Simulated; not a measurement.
# Re-W stack of (100) layers: lattice stability ahead of a resistivity run

The plan: relax Re-W stack of (100) layers, check its phonons, and, if the lattice is stable, compute its Eliashberg function and ρ(T).

Calculated with an electronic-structure code; DFT LDA, scalar-relativistic, plane waves, PAW; PAW set soft_1.

Report form: the programs' logs are mostly left out.

### Step 1. The starting structure

The cell holds 2 atoms: 1 Re and 1 W. Its edges and angles: a = 2.815 Å, b = 2.815 Å, c = 12.991 Å, α = 90.0°, β = 90.0°, γ = 90.0°. Vacuum lies along c.

### Step 2. Rough relaxation

Large forces or a large pressure at the start call for a first relaxation with loose thresholds.

input.yaml

```yaml
crystal:
  lattice:
    - [2.81524, 0.0, 0.0]
    - [0.0, 2.81524, 0.0]
    - [0.0, 0.0, 12.99068]
  atoms:
    - { symbol: Re, position: [0.0, 0.0, 0.42338061] }
    - { symbol: W, position: [0.5, 0.5, 0.57661939] }
  periodic: [true, true, false]
kpoints:
  mp_grid: { grid: [8, 8, 1] }
hamiltonian:
  xc: lda
  pseudopotentials: { kind: paw, paw: { folder: soft_1 }, xc_functional: pbe }
scf:
  occupations: { method: gaussian, width: 0.1 }
output:
  forces: true
  stress: true
  eigenvalues: true
relax:
  adjacent_minimum: "off"
  f_tol: 0.05
  max_steps: 80
  cell: { stress_2d_tol: 0.02 }
```

Launch:

```
dft run input.yaml --threads 4 --pin off --max-ram 20480MiB --backend cpu --events-out ev --progress --plain --runs-dir out
```

Wall time 17 s (4 threads of Arm Neoverse V1, shared host); peak memory 0.47 GiB; 63 s of CPU time.

The steps of the relaxation:

| step | energy less that of the first step (eV) | largest force component (eV/Å) | volume (Å³) |
| --- | --- | --- | --- |
| 1 | 0.0000 | 2.7935 | 220.18 |
| 2 | -0.6713 | 0.4468 | 210.25 |
| 3 | -0.6964 | 0.1285 | 213.74 |
| 4 | -0.7071 | 0.4495 | 214.97 |
| 5 | -0.7348 | 0.7899 | 220.58 |
| 6 | -0.7530 | 0.0391 | 222.04 |
| 7 | -0.7542 | 0.0113 | 223.79 |
| 8 | -0.7542 | 0.0005 | 223.80 |
| 9* | -0.7544 | 0.0004 | 223.80 |

Relaxation steps marked * repeat the geometry before them on a plane-wave basis chosen anew for their cell, so energy and pressure can jump there.

The run keeps the 8 symmetry operations that it works with, so distortions that break them were not tested.

| cell as run | before | after | change |
| --- | --- | --- | --- |
| a (Å) | 2.815 | 2.838 | +0.8 % |
| b (Å) | 2.815 | 2.838 | +0.8 % |

The atoms that moved most (Å, along periodic axes as changes of fractional coordinates times the final cell, across vacuum about the mean position):

| atom | dx | dy | dz | length |
| --- | --- | --- | --- | --- |
| Re1 | 0.000 | 0.000 | 0.234 | 0.234 |
| W2 | 0.000 | 0.000 | -0.234 | 0.234 |

The relaxed structure:

```xyz
2
Lattice="2.8383 0.0000 0.0000 0.0000 2.8383 0.0000 0.0000 0.0000 27.7814" Properties=species:S:1:pos:R:3
Re    0.0000    0.0000    5.7343
W     1.4191    1.4191    7.2563
```

This step gave:

* metallic on mesh: yes
* gap on the k-mesh: 0 eV

The relaxation ends with a largest force component of 3.6e-4 eV/Å.

### Step 3. Relaxation

Lattice constant and positions set the bands and the force constants, so the cell is relaxed first.

input.yaml, the sections that differ from step 2:

```yaml
crystal:
  lattice:
    - [2.8382574153, 0.0, 0.0]
    - [0.0, 2.8382574153, 0.0]
    - [0.0, 0.0, 27.7813519091]
  atoms:
    - { symbol: Re, position: [0.0, 0.0, 0.2064096819] }
    - { symbol: W, position: [0.5, 0.5, 0.261194632] }
  periodic: [true, true, false]
kpoints:
  mp_grid: { grid: [10, 10, 1] }
output:
  forces: true
  stress: true
  eigenvalues: true
  write_density: true
  write_potential: true
  elf: true
  volumetric_format: npy
relax:
  adjacent_minimum: "off"
  f_tol: 0.005
  max_steps: 80
  cell: { stress_2d_tol: 0.02 }
# hamiltonian, scf: as in step 2
```

The job ended after 34 s (4 threads; peak memory 0.54 GiB).

The steps of the relaxation:

| step | energy less that of the first step (eV) | largest force component (eV/Å) | volume (Å³) |
| --- | --- | --- | --- |
| 1 | 0.0000 | 0.2440 | 223.80 |
| 2 | -0.0066 | 0.0496 | 226.55 |
| 3 | -0.0621 | 0.1658 | 246.22 |
| 4 | 0.2199 | 2.6193 | 270.18 |
| 5 | -0.0685 | 0.2083 | 248.75 |
| 6 | -0.0156 | 1.1715 | 260.22 |
| 7 | -0.0731 | 0.1191 | 251.51 |
| 8 | -0.0734 | 0.0006 | 252.35 |
| 9 | -0.0735 | 0.0264 | 251.85 |
| 10 | -0.0735 | 0.0032 | 251.86 |
| 11 | -0.0754 | 0.0044 | 251.86 |

The log counts 1 steps on a newly chosen plane-wave basis, not all of them marked here; energy and pressure can jump at such steps. Relaxation steps 4, 6 were tried and not accepted.

| cell as run | before | after | change |
| --- | --- | --- | --- |
| a (Å) | 2.838 | 3.011 | +6.1 % |
| b (Å) | 2.838 | 3.011 | +6.1 % |

The atoms that moved most (Å, along periodic axes as changes of fractional coordinates times the final cell, across vacuum about the mean position):

| atom | dx | dy | dz | length |
| --- | --- | --- | --- | --- |
| Re1 | 0.000 | 0.000 | 0.137 | 0.137 |
| W2 | 0.000 | 0.000 | -0.137 | 0.137 |

Final coordinates:

```
Re W
1.0
     3.01092    0.00000    0.00000
     0.00000    3.01092    0.00000
     0.00000    0.00000   27.78135
Re W
1 1
Direct
  0.00000 0.00000 0.21134
  0.50000 0.50000 0.25627
```

Electrostatic potential energy in the ca plane at fractional y = 0.000, with atoms of Re within 0.2 Å of it. With pseudopotentials it is smooth inside the atoms' cores, unlike the true potential.

Ten even steps from '0' (-55 eV) to '9' (0 eV), each cell a mean:
```
99999999999997200038999999999999999999999999
99999999999998510268999999999999999999999999
99999999999999876788999999999999999999999999
99999999999999998998899999999999999999999999
99999999999999988888999999999999999999999999
99999999999998743578999999999999999999999999
99999999999997300048999999999999999999999999
99999999999986100027999999999999999999999999
```
Columns run along c (16.0 Å, from fractional 0.00 to 0.58 of the cell; values clipped at the 3rd and 97th percentile), rows up along a (3.0 Å). Atoms in or near the plane, at fractional coordinates: Re at (0.21, 0.00).

Valence density in the ca plane at fractional y = 0.000, with atoms of Re within 0.2 Å of it. It is the smooth field of the valence electrons, not physical close to the nuclei.

Ten steps, logarithmic in the rise over the least value, from '0' (0.0 e/Å³) to '9' (7.0 e/Å³), each cell a mean:
```
00000000000014799974321000000000000000000000
00000000000013578754321100000000000000000000
00000000000012345443321100000000000000000000
00000000000011233443321100000000000000000000
00000000000012234443321100000000000000000000
00000000000012466654321100000000000000000000
00000000000013689864321000000000000000000000
00000000000024799974321000000000000000000000
```
Columns run along c (16.0 Å, from fractional 0.00 to 0.58 of the cell), rows up along a (3.0 Å). Atoms in or near the plane, at fractional coordinates: Re at (0.21, 0.00).

ELF in the ca plane at fractional y = 0.000, with atoms of Re within 0.2 Å of it. It is the smooth field of the valence electrons, not physical close to the nuclei.

Ten even steps from '0' (0.00) to '9' (0.69), each cell a mean:
```
00000000000113898964553221100000000000000000
00000000001123588656653321100000000000000000
00000000001233333356654332100000000000000000
00000000001234555665544432110000000000000000
00000000001234433466544432110000000000000000
00000000001123444456654322100000000000000000
00000000000123799955653221100000000000000000
00000000000113896963543211100000000000000000
```
Columns run along c (16.0 Å, from fractional 0.00 to 0.58 of the cell), rows up along a (3.0 Å). Atoms in or near the plane, at fractional coordinates: Re at (0.21, 0.00).

The relaxation ends with a largest force component of 0.0044 eV/Å.

### Step 4. Tight relaxation

Phonons are second derivatives about the minimum, so the remaining forces must be small: the thresholds are tightened.

input.yaml, the sections that differ from step 3:

```yaml
crystal:
  lattice:
    - [3.0109168039, 0.0, 0.0]
    - [0.0, 3.0109168039, 0.0]
    - [0.0, 0.0, 27.7813519091]
  atoms:
    - { symbol: Re, position: [0.0, 0.0, 0.2113379809] }
    - { symbol: W, position: [0.5, 0.5, 0.256266333] }
  periodic: [true, true, false]
scf:
  occupations: { method: methfessel_paxton, width: 0.2 }
relax:
  adjacent_minimum: "off"
  f_tol: 0.001
  max_steps: 60
  cell: { stress_2d_tol: 0.002 }
# kpoints, hamiltonian, output: as in step 3
```

Elapsed: 15 s, on 4 threads; peak memory 0.53 GiB.

Little changed from the start: no atom moved by 0.005 Å and no cell edge by 0.1 %.

ELF in the ca plane at fractional y = 0.000, with atoms of Re within 0.2 Å of it. It is the smooth field of the valence electrons, not physical close to the nuclei.

Ten even steps from '0' (0.00) to '9' (0.69), each cell a mean:
```
00000000000113898964553221100000000000000000
00000000000123588656653321100000000000000000
00000000001233333356654332100000000000000000
00000000001234555665544432110000000000000000
00000000001234433466544432110000000000000000
00000000001123444456654322100000000000000000
00000000000123799955653221100000000000000000
00000000000113896963543211100000000000000000
```
Columns run along c (16.0 Å, from fractional 0.00 to 0.58 of the cell), rows up along a (3.0 Å). Atoms in or near the plane, at fractional coordinates: Re at (0.21, 0.00).

Valence density in the ca plane at fractional y = 0.000, with atoms of Re within 0.2 Å of it. It is the smooth field of the valence electrons, not physical close to the nuclei.

Ten steps, logarithmic in the rise over the least value, from '0' (0.0 e/Å³) to '9' (7.0 e/Å³), each cell a mean:
```
00000000000014799974321000000000000000000000
00000000000013578754321100000000000000000000
00000000000012345443321100000000000000000000
00000000000011233443321100000000000000000000
00000000000012234443321100000000000000000000
00000000000012466644321100000000000000000000
00000000000013689864321000000000000000000000
00000000000024799974321000000000000000000000
```
Columns run along c (16.0 Å, from fractional 0.00 to 0.58 of the cell), rows up along a (3.0 Å). Atoms in or near the plane, at fractional coordinates: Re at (0.21, 0.00).

Electrostatic potential energy in the ca plane at fractional y = 0.000, with atoms of Re within 0.2 Å of it. With pseudopotentials it is smooth inside the atoms' cores, unlike the true potential.

Ten even steps from '0' (-55 eV) to '9' (0 eV), each cell a mean:
```
99999999999997200038999999999999999999999999
99999999999998510268999999999999999999999999
99999999999999876788999999999999999999999999
99999999999999998998899999999999999999999999
99999999999999988888999999999999999999999999
99999999999998743578999999999999999999999999
99999999999997300048999999999999999999999999
99999999999986100027999999999999999999999999
```
Columns run along c (16.0 Å, from fractional 0.00 to 0.58 of the cell; values clipped at the 3rd and 97th percentile), rows up along a (3.0 Å). Atoms in or near the plane, at fractional coordinates: Re at (0.21, 0.00).

### Step 5. Phonons: q 2×2×1, k 6×6×1

Couplings are defined for a stable lattice alone, so phonons come first.

input.yaml, the sections that differ from step 4:

```yaml
crystal:
  lattice:
    - [3.0101462581, 0.0, 0.0]
    - [0.0, 3.0101462581, 0.0]
    - [0.0, 0.0, 27.7813519091]
  atoms:
    - { symbol: Re, position: [0.0, 0.0, 0.2113159217] }
    - { symbol: W, position: [0.5, 0.5, 0.2562883922] }
  periodic: [true, true, false]
kpoints:
  mp_grid: { grid: [6, 6, 1] }
output:
  eigenvalues: true
phonons:
  method: dfpt
  qmesh: [2, 2, 1]
  temperatures: { t_max: 1000, t_step: 50 }
  qpath:
    path: [[0.0, 0.0, 0.0], [0.0, 0.5, 0.0], [0.5, 0.5, 0.0], [0.0, 0.0, 0.0]]
    npoints: 10
# hamiltonian, scf: as in step 4
# relax: removed
```

Wall time 36 s (4 threads); peak memory 0.76 GiB.

Numbers from this step:

* share of imaginary modes in the plain interpolation between solved wavevectors: 0.0979
* highest frequency, solved or plainly interpolated: 251.5 cm⁻¹

Solved on the 2×2×1 mesh alone; all other wavevectors are interpolated. The phonon branches at the labelled points (cm⁻¹):

| point | branch 1 | branch 2 | branch 3 | branch 4 | branch 5 | branch 6 |
| --- | --- | --- | --- | --- | --- | --- |
| Γ | 0 | 0 | 0 | 116 | 116 | 252 |
| halfway | -60 | 65 | 84 | 119 | 171 | 231 |
| X | 60 | 63 | 93 | 121 | 206 | 214 |
| halfway | 51 | 58 | 117 | 148 | 199 | 202 |
| M | 34 | 34 | 148 | 174 | 174 | 201 |
| halfway | -53 | 68 | 106 | 160 | 161 | 221 |
| Γ | 0 | 0 | 0 | 116 | 116 | 252 |

Lowest modes at the softest wavevector of the mesh. Modes at q = (0.500, 0.500, 0.000), with each element's share of the kinetic energy:

| mode | frequency (cm⁻¹) | Re % | W % |
| --- | --- | --- | --- |
| 1 | 34.1 | 28 | 72 |
| 2 | 34.1 | 28 | 72 |
| 3 | 147.6 | 0 | 100 |
| 4 | 174.0 | 72 | 28 |
| 5 | 174.0 | 72 | 28 |
| 6 | 201.3 | 100 | 0 |

Displacements in mode 2 (34.1 cm⁻¹), the largest set to 1, in the home cell:
```
Re1  0.00 -0.61  0.00
W2  -1.00  0.00  0.00
```

Displacements in mode 3 (147.6 cm⁻¹), the largest set to 1, in the home cell:
```
Re1  0.00  0.00  0.00
W2   0.00  0.00 -1.00
```

Among the solved wavevectors the lowest mode, translations apart, is 34.1 cm⁻¹, so these are real on this k mesh.

### Step 6. Lattice stability: q 2×2×1, k 8×8×1

The interpolated branches dip below zero between the solved wavevectors, so the phonons are repeated with another k mesh.

input.yaml, as its differences from that of step 5:

```diff
@@ -10,3 +10,3 @@
 kpoints:
-  mp_grid: { grid: [6, 6, 1] }
+  mp_grid: { grid: [8, 8, 1] }
 hamiltonian:
```

The mesh is denser.

It took 52 s on 4 threads; peak memory 0.79 GiB; 3.3 min of CPU time.

This step gave:

```yaml
share_of_imaginary_modes_in_the_plain_interpolation_between_solved_wavevectors: 0.0628
highest_frequency_solved_or_plainly_interpolated: 210.1 cm⁻¹
```

Solved on the 2×2×1 mesh alone; all other wavevectors are interpolated. The phonon branches at the labelled points (cm⁻¹):

| point | branch 1 | branch 2 | branch 3 | branch 4 | branch 5 | branch 6 |
| --- | --- | --- | --- | --- | --- | --- |
| Γ | 0 | 0 | 0 | 95 | 95 | 198 |
| halfway | -41 | 65 | 83 | 104 | 166 | 201 |
| X | 74 | 76 | 97 | 108 | 207 | 210 |
| halfway | 87 | 89 | 125 | 138 | 196 | 199 |
| M | 96 | 96 | 165 | 165 | 168 | 191 |
| halfway | 18 | 92 | 100 | 149 | 163 | 202 |
| Γ | 0 | 0 | 0 | 95 | 95 | 198 |

Lowest modes at the softest wavevector of the mesh. Modes at q = (0.500, 0.000, 0.000), with each element's share of the kinetic energy:

| mode | frequency (cm⁻¹) | Re % | W % |
| --- | --- | --- | --- |
| 1 | 74.2 | 34 | 66 |
| 2 | 76.0 | 53 | 47 |
| 3 | 97.1 | 0 | 100 |
| 4 | 107.6 | 100 | 0 |
| 5 | 207.3 | 47 | 53 |
| 6 | 210.1 | 66 | 34 |

Displacements in mode 1 (74.2 cm⁻¹), the largest set to 1, in the home cell:
```
Re1 0.72 0.00 0.00
W2  0.00 0.00 1.00
```

Displacements in mode 6 (210.1 cm⁻¹), the largest set to 1, in the home cell:
```
Re1  1.00  0.00  0.00
W2   0.00  0.00 -0.73
```

The modes has structure finer than the step of the table below, so its rows give means over 10 cm⁻¹, whole bins alone (the curve runs from -61.7 to 226 cm⁻¹). Peaks (cm⁻¹: height): Re -47.2: 0.0102, 95.9: 0.0302, 108.6: 0.0255, 153.9: 0.0173, 201.0: 0.0617; W -47.2: 0.0113, 95.9: 0.0557, 117.7: 0.0188, 153.9: 0.0133, 201.0: 0.0482.

Phonopy on the run's constants, 19x19x1 mesh, Gaussian sigma 2.1 cm⁻¹. Modes against wavenumber; means over each step; values in 1/cm⁻¹/cell:

| wavenumber (cm⁻¹) | Re | W |
| --- | --- | --- |
| -50 | 0.00647 | 0.00716 |
| -40 | 0.00524 | 0.00589 |
| -30 | 0.00199 | 0.00225 |
| -20 | 0.00151 | 0.00175 |
| -10 | 0.00157 | 0.00188 |
| 0 | 0.00117 | 0.00131 |
| 10 | 2.8e-4 | 2.8e-4 |
| 20 | 0.00207 | 0.00227 |
| 30 | 0.00280 | 0.00314 |
| 40 | 0.00544 | 0.00633 |
| 50 | 0.00550 | 0.00665 |
| 60 | 0.00852 | 0.0107 |
| 70 | 0.0100 | 0.0137 |
| 80 | 0.0145 | 0.0213 |
| 90 | 0.0257 | 0.0423 |
| 100 | 0.0205 | 0.0349 |
| 110 | 0.0202 | 0.0151 |
| 120 | 0.0156 | 0.0128 |
| 130 | 0.0124 | 0.00998 |
| 140 | 0.0127 | 0.00981 |
| 150 | 0.0121 | 0.00864 |
| 160 | 0.0114 | 0.00707 |
| 170 | 0.00951 | 0.00745 |
| 180 | 0.0123 | 0.0101 |
| 190 | 0.0165 | 0.00905 |
| 200 | 0.0477 | 0.0357 |
| 210 | 0.0160 | 0.0121 |
| 220 | 3.9e-5 | 2.4e-5 |

No LO-TO term; unit eigenvectors of the mass-weighted matrix. The modes at Γ (shares of kinetic energy by element, %):

| mode | frequency (cm⁻¹) | symmetry | Re % | W % |
| --- | --- | --- | --- | --- |
| 1 | 0.0 | unnamed | 50 | 50 |
| 2 | 0.0 | unnamed | 50 | 50 |
| 3 | 0.0 | unnamed | 50 | 50 |
| 4 | 94.7 | E | 50 | 50 |
| 5 | 94.7 | E | 50 | 50 |
| 6 | 198.3 | A1 | 50 | 50 |

Displacements in mode 4 (94.7 cm⁻¹), the largest set to 1:
```
Re1 -0.99  0.00  0.00
W2   1.00  0.00  0.00
```

Displacements in mode 6 (198.3 cm⁻¹), the largest set to 1:
```
Re1  0.00  0.00 -0.99
W2   0.00  0.00  1.00
```

Among the solved wavevectors the lowest mode, translations apart, is 74.2 cm⁻¹, so these are real on this k mesh.

### Step 7. Phonons: Fermi–Dirac smearing of 0.3 eV

The phonons are repeated on the same meshes with a wide Fermi–Dirac smearing, to see whether the soft mode comes from sharp features of the Fermi surface.

input.yaml, as its differences from that of step 6:

```diff
@@ -15,3 +15,3 @@
 scf:
-  occupations: { method: methfessel_paxton, width: 0.2 }
+  occupations: { method: fermi_dirac, width: 0.3 }
 output:
```

Run time: 60 s. Hardware: 4 threads; peak memory 0.84 GiB; 3.8 min of CPU time.

This step gave:

```
share of imaginary modes in the plain interpolation between solved wavevectors : 0.0683
highest frequency, solved or plainly interpolated                              : 234.7 cm⁻¹
```

Solved on the 2×2×1 mesh alone; all other wavevectors are interpolated. Phonon branches along the path, in cm⁻¹:

| point | branch 1 | branch 2 | branch 3 | branch 4 | branch 5 | branch 6 |
| --- | --- | --- | --- | --- | --- | --- |
| Γ | 0 | 0 | 0 | 110 | 110 | 235 |
| halfway | -49 | 73 | 93 | 119 | 171 | 220 |
| X | 72 | 83 | 109 | 122 | 208 | 214 |
| halfway | 79 | 87 | 129 | 141 | 195 | 200 |
| M | 78 | 78 | 165 | 167 | 167 | 182 |
| halfway | -26 | 90 | 110 | 158 | 161 | 213 |
| Γ | 0 | 0 | 0 | 110 | 110 | 235 |

Lowest modes at the softest wavevector of the mesh. Modes at q = (0.000, 0.500, 0.000), with each element's share of the kinetic energy:

| mode | frequency (cm⁻¹) | Re % | W % |
| --- | --- | --- | --- |
| 1 | 71.8 | 37 | 63 |
| 2 | 83.1 | 61 | 39 |
| 3 | 109.2 | 0 | 100 |
| 4 | 122.3 | 100 | 0 |
| 5 | 207.7 | 63 | 37 |
| 6 | 213.5 | 39 | 61 |

Displacements in mode 1 (71.8 cm⁻¹), the largest set to 1, in the home cell:
```
Re1 0.00 0.76 0.00
W2  0.00 0.00 1.00
```

Displacements in mode 6 (213.5 cm⁻¹), the largest set to 1, in the home cell:
```
Re1  0.00  0.00 -0.80
W2   0.00  1.00  0.00
```

Among the solved wavevectors the lowest mode, translations apart, is 71.8 cm⁻¹, so these are real on this k mesh.

Between step 6 and this run (occupations Fermi-Dirac and smearing width 0.3 eV) the value for the highest frequency, solved or plainly interpolated moves from 210 cm⁻¹ to 235 cm⁻¹ (+12 %).

### Step 8. Outcome

| Property | Result |
| --- | --- |
| phonon run of the rows without a label of their own | LDA, q 2×2×1, k 8×8×1 |
| softest mode on the q mesh | 74.2 cm⁻¹ at q = (0.5, 0, 0) |
| highest frequency, solved or plainly interpolated | 210 cm⁻¹ |

What this shows: No coupling constant or resistivity was obtained: no scattering run finished. The solved wavevectors are stable, but 6.3 % of the interpolated modes are imaginary, so no scattering result was obtained. Spin–orbit coupling, left out here, matters for Re and W. The PAW files were made for PBE; under other functionals the run regenerates their frozen core. The structure was built by hand as an ordered model, and its stability against other phases was not tested.

[Logs are printed without paths, hosts, clocks, repeated set-up lines and the standing remarks that a program may print on its own settings, such as how far it seeks lower states.]

[Hosts, paths, dates, database ids (printed as entryN), source tags and the programs' standing remarks are cut or masked in the printed files.]
